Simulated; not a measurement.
# Collinear magnetic orders of 1 ML Ni on Ru(0001), fcc site, 2 substrate layers

Aim: find out whether 1 ML Ni on Ru(0001), fcc site, 2 substrate layers carries moments, and which collinear order costs least.

Calculated with an electronic-structure code; PBE; plane-wave spin-polarised DFT, collinear, PAW, relaxation of atoms; PAW set soft_1.

Most raw output is cut from this account.

## (1) The structure

The cell holds 3 atoms: 2 Ru and 1 Ni. Cell: a = 2.706 Å, b = 2.706 Å, c = 18.210 Å, α = 90.0°, β = 90.0°, γ = 120.0°. pseudomorphic film on the measured substrate lattice, hard-sphere layer spacings, unrelaxed, 14 A of vacuum. Vacuum lies along c.

## (2) Coarse relaxation

The atoms that the input leaves free are moved downhill until their forces fall under the threshold; the cell stays fixed.

Contents of input.yaml:

```yaml
crystal:
  lattice:
    - [2.7058, 0.0, 0.0]
    - [-1.3529, 2.343292, 0.0]
    - [0.0, 0.0, 18.210414]
  atoms:
    - { symbol: Ru, position: [0.0, 0.0, 0.384395] }
    - { symbol: Ru, position: [0.666667, 0.333333, 0.501963] }
    - { symbol: Ni, position: [0.333333, 0.666667, 0.615605], spin: 1.0 }
magnetization:
  spin_polarized: true
kpoints:
  mp_grid: { grid: [10, 10, 1] }
hamiltonian:
  xc: pbe
  pseudopotentials: { kind: paw, paw: { folder: soft_1 } }
scf:
  occupations: { method: fermi_dirac, width: 0.05 }
  lower_state_search: "off"
relax:
  adjacent_minimum: "off"
  f_tol: 0.05
  max_steps: 40
```

Started as:

```sh
$ dft run input.yaml --threads 4 --pin off --max-ram 8192MiB --backend cpu --events-out ev --progress --plain --runs-dir out
```

Wall time 10 s (4 threads of Arm Neoverse V2, shared host); peak memory 0.42 GiB.

Step by step:

| step | energy less that of the first step (eV) | largest force component (eV/Å) |
| --- | --- | --- |
| 1 | 0.0000 | 1.0006 |
| 2 | -0.0285 | 0.9461 |
| 3 | -0.0592 | 0.0417 |
| 4 | -0.0592 | 0.0418 |

The run keeps the 6 symmetry operations that it works with, so distortions that break them were not tested.

The atoms that moved most (Å):

| atom | dx | dy | dz | length |
| --- | --- | --- | --- | --- |
| Ru1 | 0.000 | 0.000 | 0.076 | 0.076 |
| Ni3 | 0.000 | 0.000 | -0.046 | 0.046 |
| Ru2 | 0.000 | 0.000 | -0.030 | 0.030 |

Final coordinates:

```
Ru Ni
1.0
     2.70580    0.00000    0.00000
    -1.35290    2.34329    0.00000
     0.00000    0.00000   18.21041
Ru Ni
2 1
Direct
  0.00000 0.00000 0.38855
  0.66667 0.33333 0.50033
  0.33333 0.66667 0.61308
```

The relaxation ends 20 meV an atom lower, with a largest force component of 0.042 eV/Å.

## (3) Relaxing the structure

The relaxation goes on from the geometry reached so far.

input.yaml, the sections that differ from step 2:

```yaml
crystal:
  lattice:
    - [2.70580027, 0.0, 0.0]
    - [-1.35290013, 2.34329177, 0.0]
    - [0.0, 0.0, 18.210414]
  atoms:
    - { symbol: Ru, position: [0.0, 0.0, 0.38855315] }
    - { symbol: Ru, position: [0.66666667, 0.33333333, 0.50033127] }
    - { symbol: Ni, position: [0.33333333, 0.66666667, 0.61307858], spin: 1.0 }
kpoints:
  mp_grid: { grid: [14, 14, 1] }
relax:
  adjacent_minimum: "off"
  f_tol: 0.01
  max_steps: 60
# magnetization, hamiltonian, scf: as in step 2
```

The job ended after 14 s (4 threads; peak memory 0.46 GiB; 55 s of CPU time).

Relaxation path:

| step | energy less that of the first step (eV) | largest force component (eV/Å) |
| --- | --- | --- |
| 1 | 0.0000 | 0.2204 |
| 2 | -0.0015 | 0.0779 |
| 3 | -0.0019 | 0.0023 |
| 4 | -0.0019 | 0.0023 |

The run keeps the 6 symmetry operations that it works with, so distortions that break them were not tested.

The relaxed structure:

```xyz
3
Lattice="2.7058 0.0000 0.0000 -1.3529 2.3433 0.0000 0.0000 0.0000 18.2104" Properties=species:S:1:pos:R:3
Ru    0.0000    0.0000    7.0663
Ru    1.3529    0.7811    9.1196
Ni    0.0000    1.5622   11.1655
```

The relaxation ends 0.6 meV an atom lower, with a largest force component of 0.0023 eV/Å.

## (4) Run 1 (ferro +)

A self-consistent run from these starting moments shows which magnetic state they lead to.

All moments start parallel, the simplest order.

input.yaml, the sections that differ from step 3:

```yaml
crystal:
  lattice:
    - [2.70580027, 0.0, 0.0]
    - [-1.35290013, 2.34329177, 0.0]
    - [0.0, 0.0, 18.210414]
  atoms:
    - { symbol: Ru, position: [0.0, 0.0, 0.38803538] }
    - { symbol: Ru, position: [0.66666667, 0.33333333, 0.50078842] }
    - { symbol: Ni, position: [0.33333333, 0.66666667, 0.6131392], spin: 1.0 }
checkpoint:
  write: ground.run
  compress: false
  write_wavefunctions: false
  write_every: 100000
# magnetization, kpoints, hamiltonian, scf: as in step 3
# relax: removed
```

The job ended after 7.5 s (4 threads; peak memory 0.42 GiB; 29 s of CPU time).

Site moment by atom:

| atom | site moment (μB) |
| --- | --- |
| Ru1 | -0.054 |
| Ru2 | 0.076 |
| Ni3 | 0.442 |

The run ends ferromagnetic, with moments up to 0.442 μB.

## (5) Start 2: antiferro q=(0,1/2,0) +−

Wavevectors q are in fractions of the reciprocal vectors of the first cell as typed.

Opposed moments come next; the k mesh has the same density, so that energies compare.

The cell is doubled to 6 atoms to hold this order.

input.yaml, the sections that differ from step 4:

```yaml
crystal:
  lattice:
    - [2.70580027, 0.0, 0.0]
    - [-2.70580026, 4.68658354, 0.0]
    - [0.0, 0.0, 18.210414]
  atoms:
    - { symbol: Ru, position: [0.0, 0.0, 0.38803538] }
    - { symbol: Ru, position: [0.0, 0.5, 0.38803538] }
    - { symbol: Ru, position: [0.66666667, 0.166666665, 0.50078842] }
    - { symbol: Ru, position: [0.66666667, 0.666666665, 0.50078842] }
    - { symbol: Ni, position: [0.33333333, 0.333333335, 0.6131392], spin: 1.0 }
    - { symbol: Ni, position: [0.33333333, 0.833333335, 0.6131392], spin: -1.0 }
kpoints:
  mp_grid: { grid: [14, 7, 1] }
# magnetization, hamiltonian, scf, checkpoint: as in step 4
```

Wall time 22 s (4 threads); peak memory 0.89 GiB.

The site moment vanishes on all atoms.

The run ends non-magnetic by the rule used here (no moment over 0.15 μB; the largest is 0.000), 1.67 meV an atom above the first run in free energy.

## (6) Energies of the orders

Lowest of the starts tried; no proof of the ground state; «order kept» is no where a typed moment turned over or fell under 0.15 μB. Ranking, by row:

| typed order | final state | order kept | energy over the lowest (meV an atom) | energy (meV a magnetic atom) | largest moment (μB) | net moment (μB a cell) | atoms |
| --- | --- | --- | --- | --- | --- | --- | --- |
| ferro + | ferromagnetic | yes | 0 | 0 | 0.442 | 0.456 | 3 |
| antiferro q=(0,1/2,0) +- | non-magnetic | no | 1.674 | 5.021 | 0 | 0 | 6 |

## (7) Outcome

| Quantity | Value |
| --- | --- |
| lowest state found | ferromagnetic (typed ferro +) |
| largest site moment in that state | 0.442 μB |
| net moment a cell in that state | 0.46 μB |
| next state | non-magnetic, 5.02 meV a magnetic atom higher |

Of the runs that finished, the ferromagnetic state from the start «ferro +» lies lowest, with moments up to 0.442 μB, 5.0 meV a magnetic atom below the next, a non-magnetic state. That difference is the free energy gained by forming the moments at this smearing; at zero width it is larger. 1 of 2 starts lost or turned typed moments, so their energies belong to the state reached, not the one typed.

To bear in mind: Only free energies at a smearing of 0.05 eV are compared; with states at the Fermi level the differences shift at zero width. Only 2 distinct end states were reached, which is no proof of the ground state: further patterns and wavevectors are not in the ranking. The program's own search for lower states was off in the run that this rests on.

[Logs and program files are shortened in this print: banners, set-up blocks, solver, clock and traceback lines can be left out without a mark of their own.]

[Logs are printed without paths, hosts, clocks, repeated set-up lines and the standing remarks that a program may print on its own settings, such as how far it seeks lower states.]

[Hosts, paths, dates, database ids (printed as entryN), source tags and the programs' standing remarks are cut or masked in the printed files.]

[Where a cell is said to come from a database of computed structures, the database is the Materials Project.]
